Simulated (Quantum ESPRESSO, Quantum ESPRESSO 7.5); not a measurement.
## 1T-HfS2, 3 layers, AA stacking against a metal electrode: a series in the charge of the slab

Aim: how the results for 1T-HfS2, 3 layers, AA stacking against a metal electrode change with the charge of the slab.

Program: Quantum ESPRESSO 7.5. Level of theory: plane-wave DFT, PBE, GBRV ultrasoft pseudopotentials (geometry by pw.x at PBE-D3(BJ), GBRV ultrasoft). Results are calculated unless marked as measured.

## Step 1: Starting point

The cell holds 9 atoms: 6 S and 3 Hf. Cell: a = 3.640 Å, b = 3.640 Å, c = 32.036 Å, α = 90.0°, β = 90.0°, γ = 120.0°. It derives from HfS2. Vacuum lies along c.

Set-up: The slab is relaxed neutral under PBE-D3(BJ), then held. ESM with bc3: vacuum below and a metal electrode about 6 Å above the top atoms. Fermi-Dirac smearing of 0.004 Ry and a dense mesh. Charges are set per cell from the starting area.

Members 2, 3, 4.5, 6, 7 and 8 took the same steps and show in the table alone.

## Step 2: Relaxing cell and ions of the reference

What the set-up leaves free in this member is relaxed.

ref.relax.in

```
&control
  prefix = 'ref.relax'
  outdir = './out'
  pseudo_dir = './pseudo'
  nstep = 80
  forc_conv_thr = 0.0004
  calculation = 'vc-relax'
  etot_conv_thr = 1e-06
/
&system
  ibrav = 0
  nat = 9
  ntyp = 2
  ecutwfc = 50
  ecutrho = 250
  vdw_corr = 'grimme-d3'
  dftd3_version = 4
  occupations = 'smearing'
  smearing = 'fd'
  degauss = 0.004
/
&electrons
  conv_thr = 1e-09
  mixing_beta = 0.4
  electron_maxstep = 120
  mixing_mode = 'plain'
/
&ions
/
&cell
  cell_dofree = '2Dxy'
  press_conv_thr = 0.3
/
ATOMIC_SPECIES
  S   32.0600  s_pbe_v1.4.uspp.F.UPF
  Hf  178.4900  hf_pbe_v1.uspp.F.UPF
CELL_PARAMETERS angstrom
  3.64000000000000 0.00000000000000 0.00000000000000
  -1.82000000000000 3.15233246977536 0.00000000000000
  0.00000000000000 0.00000000000000 32.03647757222524
ATOMIC_POSITIONS crystal
  S   0.666666666700 0.333333333300 0.249715343454
  Hf  0.000000000000 0.000000000000 0.299848183175
  S   0.333333333300 0.666666666700 0.349981022897
  S   0.666666666700 0.333333333300 0.449867160278
  Hf  0.000000000000 0.000000000000 0.500000000000
  S   0.333333333300 0.666666666700 0.550132839722
  S   0.666666666700 0.333333333300 0.650018977103
  Hf  0.000000000000 0.000000000000 0.700151816825
  S   0.333333333300 0.666666666700 0.750284656546
K_POINTS automatic
  12 12 1 0 0 0
```

The run is started by

```bash
$ OMP_NUM_THREADS=1 mpirun -n 8 pw.x -nk 8 -in ref.relax.in > ref.relax.out
```

The program printed:

```text
Program PWSCF v.7.5 starts
[citation notice left out]

     Parallel version (MPI & OpenMP), running on       8 processor cores
     Number of MPI processes:                 8
     Threads/MPI process:                     1

     MPI processes distributed on     1 nodes
[...]
Current dimensions of program PWSCF are:
     Max number of different atomic species (ntypx) = 10
     Max number of k-points (npk) =  40000
     Max angular momentum in pseudopotentials (lmaxx) =  4
     Message from routine setup:
     using ibrav=0 with symmetry is DISCOURAGED, use correct ibrav instead

     K-points division:     npool     =       8
     Subspace diagonalization in iterative solution of the eigenvalue problem:
     a serial algorithm will be used

     G-vector sticks info
     --------------------
     sticks:   dense  smooth     PW     G-vecs:    dense   smooth      PW
     Sum         817     649    199               165617   118581   19125

     Using Slab Decomposition

     bravais-lattice index     =            0
     lattice parameter (alat)  =       6.8786  a.u.
     unit-cell volume          =    2480.7029 (a.u.)^3
     number of atoms/cell      =            9
     number of atomic types    =            2
     number of electrons       =        72.00
     number of Kohn-Sham states=           43
     kinetic-energy cutoff     =      50.0000  Ry
     charge density cutoff     =     250.0000  Ry
     scf convergence threshold =      1.0E-09
     mixing beta               =       0.4000
     number of iterations used =            8  plain     mixing
     energy convergence thresh.=      1.0E-06
     force convergence thresh. =      4.0E-04
     press convergence thresh. =      3.0E-01
     Exchange-correlation= SLA  PW   PBE  PBE
                           (   1   4   3   4   0   0   0)
     nstep                     =           80

     celldm(1)=   6.878603  celldm(2)=   0.000000  celldm(3)=   0.000000
     celldm(4)=   0.000000  celldm(5)=   0.000000  celldm(6)=   0.000000

     crystal axes: (cart. coord. in units of alat)
               a(1) = (   1.000000   0.000000   0.000000 )
               a(2) = (  -0.500000   0.866025   0.000000 )
               a(3) = (   0.000000   0.000000   8.801230 )

     reciprocal axes: (cart. coord. in units 2 pi/alat)
               b(1) = (  1.000000  0.577350 -0.000000 )
               b(2) = (  0.000000  1.154701  0.000000 )
               b(3) = (  0.000000 -0.000000  0.113620 )

     PseudoPot. # 1 for S  read from file:
     ./pseudo/s_pbe_v1.4.uspp.F.UPF
     Pseudo is Ultrasoft + core correction, Zval =  6.0
     Generated by new atomic code, or converted to UPF format
     Using radial grid of  907 points,  6 beta functions with:
                l(1) =   0
                l(2) =   0
                l(3) =   1
                l(4) =   1
                l(5) =   2
                l(6) =   2
     Q(r) pseudized with  8 coefficients,  rinner =    1.300   1.300   1.300
                                                       1.300   1.300

     PseudoPot. # 2 for Hf read from file:
     ./pseudo/hf_pbe_v1.uspp.F.UPF
     Pseudo is Ultrasoft + core correction, Zval = 12.0
     Generated by new atomic code, or converted to UPF format
     Using radial grid of  921 points,  8 beta functions with:
                l(1) =   0
                l(2) =   0
                l(3) =   0
                l(4) =   1
                l(5) =   1
                l(6) =   2
                l(7) =   2
                l(8) =   3
     Q(r) pseudized with  6 coefficients,  rinner =    1.200   1.200   1.200
                                                       1.200   1.200   1.200
                                                       1.200

     atomic species   valence    mass     pseudopotential
     S                 6.00    32.06000     S ( 1.00)
     Hf               12.00   178.49000     Hf( 1.00)

     12 Sym. Ops., with inversion, found

   Cartesian axes

     site n.     atom                  positions (alat units)
         1        S      tau(   1) = (   0.5000000   0.2886751   2.1978022  )
         2        Hf     tau(   2) = (   0.0000000   0.0000000   2.6390329  )
         3        S      tau(   3) = (  -0.0000000   0.5773503   3.0802635  )
         4        S      tau(   4) = (   0.5000000   0.2886751   3.9593844  )
         5        Hf     tau(   5) = (   0.0000000   0.0000000   4.4006151  )
         6        S      tau(   6) = (  -0.0000000   0.5773503   4.8418457  )
         7        S      tau(   7) = (   0.5000000   0.2886751   5.7209666  )
         8        Hf     tau(   8) = (   0.0000000   0.0000000   6.1621972  )
         9        S      tau(   9) = (  -0.0000000   0.5773503   6.6034279  )

     --------------------------------------------
     DFT-D3 Dispersion Correction (3-body terms):
     --------------------------------------------
       Reference C6 values for interpolation:

         atom   Coordination number   C6
         S          0.000           268.01
         S          0.995           261.99
         S          1.990           251.62
         Hf         0.000          2882.48
         Hf         1.925          1560.77
         Hf         3.884           841.95

       Values used:

         atom   Coordination number  R0_AB[au]  C6      C8
         S          3.061            3.128    251.62  12327.26
         Hf         8.961            4.011    841.95 170130.07
         S          3.100            3.128    251.62  12327.26
         S          3.101            3.128    251.62  12327.26
         Hf         8.973            4.011    841.95 170130.07
         S          3.101            3.128    251.62  12327.26
         S          3.100            3.128    251.62  12327.26
         Hf         8.961            4.011    841.95 170130.07
         S          3.061            3.128    251.62  12327.26

         Molecular C6 ( Ry / a.u.^6 ) =     33122.74

     number of k points=    19  Fermi-Dirac smearing, width (Ry)=  0.0040
                       cart. coord. in units 2pi/alat
        k(    1) = (   0.0000000   0.0000000   0.0000000), wk =   0.0138889
        k(    2) = (   0.0000000   0.0962250   0.0000000), wk =   0.0833333
        k(    3) = (   0.0000000   0.1924501   0.0000000), wk =   0.0833333
        k(    4) = (   0.0000000   0.2886751   0.0000000), wk =   0.0833333
        k(    5) = (   0.0000000   0.3849002   0.0000000), wk =   0.0833333
        k(    6) = (   0.0000000   0.4811252   0.0000000), wk =   0.0833333
        k(    7) = (   0.0000000  -0.5773503   0.0000000), wk =   0.0416667
[...]
atom    4 type  1   force =     0.00000000   -0.00000000    0.02914481
     atom    5 type  2   force =    -0.00000000    0.00000000    0.00000000
     atom    6 type  1   force =    -0.00000000   -0.00000000   -0.02914481
     atom    7 type  1   force =     0.00000000   -0.00000000    0.02838673
     atom    8 type  2   force =     0.00000000    0.00000000   -0.00146550
     atom    9 type  1   force =     0.00000000    0.00000000   -0.03112155

     Total force =     0.072470     Total SCF correction =     0.000053

     Computing stress (Cartesian axis) and pressure

     negative rho (up, down):  3.520E-01 0.000E+00
          total   stress  (Ry/bohr**3)                   (kbar)     P=      -19.00
  -0.00006985   0.00000000   0.00000000          -10.28        0.00        0.00
   0.00000000  -0.00006985   0.00000000            0.00      -10.28        0.00
  -0.00000000  -0.00000000  -0.00024769           -0.00       -0.00      -36.44

     Energy error            =      2.2E-02 Ry
     Gradient error          =      3.1E-02 Ry/Bohr
     Cell gradient error     =      1.0E+01 kbar

     number of scf cycles    =   3
     number of bfgs steps    =   2

     enthalpy           old  =    -622.6767040722 Ry
     enthalpy           new  =    -622.6983571362 Ry

     CASE: enthalpy          _new < enthalpy          _old

     new trust radius        =       0.1005361842 bohr
     new conv_thr            =       0.0000000008 Ry

     new unit-cell volume =   2385.32975 a.u.^3 (   353.46940 Ang^3 )
     density =      3.41922 g/cm^3

CELL_PARAMETERS (angstrom)
   3.569342443  -0.000000000   0.000000000
  -1.784671222   3.091141231   0.000000000
   0.000000000   0.000000000  32.036477572

ATOMIC_POSITIONS (crystal)
S                0.6666666667        0.3333333333        0.2537744837
Hf              -0.0000000000       -0.0000000000        0.2999791353
S                0.3333333333        0.6666666667        0.3461389976
S                0.6666666667        0.3333333333        0.4537481693
Hf               0.0000000000        0.0000000000        0.5000000000
S                0.3333333333        0.6666666667        0.5462518307
S                0.6666666667        0.3333333333        0.6538610024
Hf              -0.0000000000       -0.0000000000        0.7000208647
S                0.3333333333        0.6666666667        0.7462255163

[...]
NEW-OLD atomic charge density approx. for the potential
     New effective cutoffs (rho, wfc):  259.83   51.99

     Check: negative core charge=   -0.000005

     negative rho (up, down):  3.523E-01 0.000E+00

     total cpu time spent up to now is      246.1 secs

     per-process dynamical memory:   195.1 Mb

[...]
!    total energy              =    -622.70733323 Ry
[...]
Total force =     0.004312     Total SCF correction =     0.000101
[...]
number of bfgs steps    =   3
[...]
new trust radius        =       0.0188488333 bohr
[...]
!    total energy              =    -622.70790180 Ry
[...]
Total force =     0.008374     Total SCF correction =     0.000015
[...]
number of bfgs steps    =   4
[...]
new trust radius        =       0.0207337167 bohr
[...]
!    total energy              =    -622.71539154 Ry
[...]
Total force =     0.021815     Total SCF correction =     0.000078
[...]
number of bfgs steps    =  21
[...]
new trust radius        =       0.0221997821 bohr
[...]
Self-consistent Calculation

     iteration #  1     ecut=    50.00 Ry     beta= 0.40
     Davidson diagonalization with overlap
     ethr =  1.00E-06,  avg # of iterations = 12.4

     negative rho (up, down):  3.500E-01 0.000E+00

     total cpu time spent up to now is     1890.2 secs

     total energy              =    -622.71351128 Ry
     estimated scf accuracy    <       0.00461258 Ry

[...]
iteration # 12     ecut=    50.00 Ry     beta= 0.40
[...]
negative rho (up, down):  3.500E-01 0.000E+00

[...]
End of self-consistent calculation

          k = 0.0000 0.0000 0.0000 ( 14855 PWs)   bands (ev):

   -60.7298 -60.7298 -60.7211 -29.4067 -29.4067 -29.4040 -29.2916 -29.2916
   -29.2916 -29.2916 -29.2868 -29.2868 -11.8998 -11.7807 -11.6955 -10.5066
   -10.3292 -10.1901  -3.4516  -3.0392  -2.5731  -1.5741  -1.5741  -1.5185
    -1.5185  -1.5131  -1.5131  -0.3563   0.3202   1.0113   1.0388   1.0388
     1.1144   1.1144   1.1547   1.1547   3.2023   3.2023   3.2319   3.2319
     3.2432   3.2432   3.9247

          k =-0.0000 0.0969 0.0000 ( 14869 PWs)   bands (ev):

   -60.7293 -60.7293 -60.7206 -29.4040 -29.4040 -29.4013 -29.3056 -29.3056
   -29.3009 -29.2948 -29.2948 -29.2900 -11.8172 -11.6989 -11.6136 -10.5061
   -10.3349 -10.2030  -3.3569  -2.9639  -2.5081  -1.7847  -1.6738  -1.6577
    -1.5334  -1.4760  -1.4681  -0.0781   0.3924   0.5615   0.6102   0.6762
     0.8292   0.9141   0.9639   1.0834   3.2250   3.2586   3.2754   3.4566
     3.4863   3.4987   4.0561

          k =-0.0000 0.1937 0.0000 ( 14835 PWs)   bands (ev):

   -60.7280 -60.7280 -60.7193 -29.3967 -29.3967 -29.3939 -29.3433 -29.3433
   -29.3389 -29.3032 -29.3032 -29.2985 -11.5841 -11.4692 -11.3841 -10.5034
   -10.3496 -10.2374  -3.0975  -2.7844  -2.3739  -2.1490  -1.9158  -1.8485
    -1.4348  -1.3717  -1.3561  -0.5005  -0.3897  -0.3810   0.3493   0.4366
     0.5322   0.5916   0.7075   1.0681   3.0754   3.1019   3.1161   3.9940
     4.0125   4.0163   4.3838

          k =-0.0000 0.2906 0.0000 ( 14771 PWs)   bands (ev):

   -60.7263 -60.7263 -60.7176 -29.3957 -29.3957 -29.3918 -29.3852 -29.3852
   -29.3821 -29.3148 -29.3148 -29.3101 -11.2487 -11.1422 -11.0598 -10.4900
   -10.3614 -10.2770  -2.8595  -2.6688  -2.3513  -2.3395  -2.1233  -1.9337
    -1.4616  -1.3447  -1.2726  -1.2552  -1.2443  -1.0406   0.1154   0.2195
     0.2843   0.3778   0.6029   0.8526   2.8023   2.8262   2.8625   4.4955
     4.5302   4.5505   4.7427

          k =-0.0000 0.3874 0.0000 ( 14788 PWs)   bands (ev):

   -60.7246 -60.7246 -60.7159 -29.4451 -29.4451 -29.4415 -29.3760 -29.3760
   -29.3730 -29.3263 -29.3263 -29.3217 -10.9134 -10.8241 -10.7531 -10.4309
   -10.3300 -10.2727  -3.1128  -2.9467  -2.8242  -2.4119  -2.2427  -1.9459
    -1.7171  -1.3302  -1.3205  -1.2493  -1.2073  -1.0074  -0.0616  -0.0394
     0.0741   0.1450   0.2441   0.5527   2.5492   2.6003   2.6471   4.8972
     4.9393   4.9690   5.0852

          k =-0.0000 0.4843 0.0000 ( 14824 PWs)   bands (ev):

   -60.7233 -60.7233 -60.7146 -29.4816 -29.4816 -29.4782 -29.3686 -29.3686
   -29.3656 -29.3347 -29.3347 -29.3302 -10.7337 -10.6643 -10.6227 -10.2778
   -10.1977 -10.1588  -3.5767  -3.4688  -3.4156  -2.3437  -2.1105  -1.8313
    -1.3727  -1.3681  -1.2866  -1.2362  -1.1283  -1.0037  -0.4774  -0.0757
    -0.0681   0.0550   0.1338   0.2950   2.4054   2.4666   2.5086   5.2058
     5.2333   5.2479   5.3187

[...]
the Fermi energy is     1.7569 ev

!    total energy              =    -622.71577606 Ry
     estimated scf accuracy    <          1.1E-10 Ry
     smearing contrib. (-TS)   =      -0.00000020 Ry
     internal energy E=F+TS    =    -622.71577586 Ry

     The total energy is F=E-TS. E is the sum of the following terms:
     one-electron contribution =   -3794.12647317 Ry
     hartree contribution      =    1904.66523557 Ry
     xc contribution           =    -278.05645466 Ry
     ewald contribution        =    1544.99195699 Ry
     DFT-D3 Dispersion         =      -0.19004058 Ry

     convergence has been achieved in  12 iterations

     negative rho (up, down):  3.500E-01 0.000E+00

     Forces acting on atoms (cartesian axes, Ry/au):

     atom    1 type  1   force =    -0.00000000    0.00000000   -0.00564816
     atom    2 type  2   force =    -0.00000000   -0.00000000   -0.00
```

The job ended after 38 min (8 MPI ranks of Arm Neoverse V1, shared host; peak memory 2.6 GiB).

Relaxation path (22 of 27):

```
step  energy less that of the first step (eV)  largest force (eV/Å)  volume (Å³)
   1                                   0.0000                1.7778       367.60
   2                                  -0.4242                1.3304       362.80
   3                                  -0.7188                0.8002       358.15
   5                                  -0.8486                0.1189       354.83
   6                                  -0.8564                0.1308       356.34
   7                                  -0.8659                0.1165       358.60
   8                                  -0.8730                0.0642       362.01
  10                                  -0.8739                0.0527       362.65
  11                                  -0.8744                0.0680       362.70
  12                                  -0.8752                0.0842       362.72
  13                                  -0.8765                0.1023       362.75
  15                                  -0.8816                0.1444       362.78
  16                                  -0.8863                0.1679       362.79
  17                                  -0.8933                0.1968       362.80
  18                                  -0.9036                0.2449       362.79
  20                                  -0.9345                0.3588       362.87
  21                                  -0.9436                0.3440       362.90
  22                                  -0.9505                0.2772       362.92
  23                                  -0.9558                0.2152       362.85
  25                                  -0.9631                0.0075       362.57
  26                                  -0.9631                0.0051       362.57
  27                                  -0.9649                0.0051       362.57
```

```
cell as run  before  after  change
      a (Å)   3.640  3.615  -0.7 %
      b (Å)   3.640  3.615  -0.7 %
```

The atoms that moved most (Å, along periodic axes as changes of fractional coordinates times the final cell, across vacuum about the mean position):

```
atom     dx     dy      dz  length
  S9  0.000  0.000  -0.749   0.749
  S1  0.000  0.000   0.749   0.749
 Hf2  0.000  0.000   0.598   0.598
 Hf8  0.000  0.000  -0.598   0.598
  S3  0.000  0.000   0.444   0.444
  S7  0.000  0.000  -0.444   0.444
  S6  0.000  0.000  -0.155   0.155
  S4  0.000  0.000   0.155   0.155
```

The relaxed structure:

```cif
data_structure
_symmetry_space_group_name_H-M 'P 1'
_symmetry_Int_Tables_number 1
_cell_length_a 3.6150
_cell_length_b 3.6150
_cell_length_c 32.0365
_cell_angle_alpha 90.000
_cell_angle_beta 90.000
_cell_angle_gamma 120.000
_cell_volume 362.57
loop_
_atom_site_label
_atom_site_type_symbol
_atom_site_fract_x
_atom_site_fract_y
_atom_site_fract_z
_atom_site_occupancy
S1 S 0.66667 0.33333 0.27309 1
Hf2 Hf 0.00000 0.00000 0.31851 1
S3 S 0.33333 0.66667 0.36384 1
S4 S 0.66667 0.33333 0.45470 1
Hf5 Hf 0.00000 0.00000 0.50000 1
S6 S 0.33333 0.66667 0.54530 1
S7 S 0.66667 0.33333 0.63616 1
Hf8 Hf 0.00000 0.00000 0.68149 1
S9 S 0.33333 0.66667 0.72691 1
```

 The last row is no step: it is a fresh SCF in the final cell with a new plane-wave basis, -2 meV from the row before.

Numbers from this step:

| Property | Result |
| --- | --- |
| free energy | -8472.4889 eV |
| Fermi energy | 1.749 eV |

(Part 1 of 3 ends here.)

[Logs are printed without paths, hosts, clocks, repeated set-up lines and the standing remarks that a program may print on its own settings, such as how far it seeks lower states.]

[Hosts, paths, dates, database ids (printed as entryN), source tags and the programs' standing remarks are cut or masked in the printed files.]

[Maps of the electrostatic potential energy from the unnamed code leave out the sawtooth potential of an applied field or a dipole correction, so their vacuum need not be flat; planar profiles and work functions include it.]
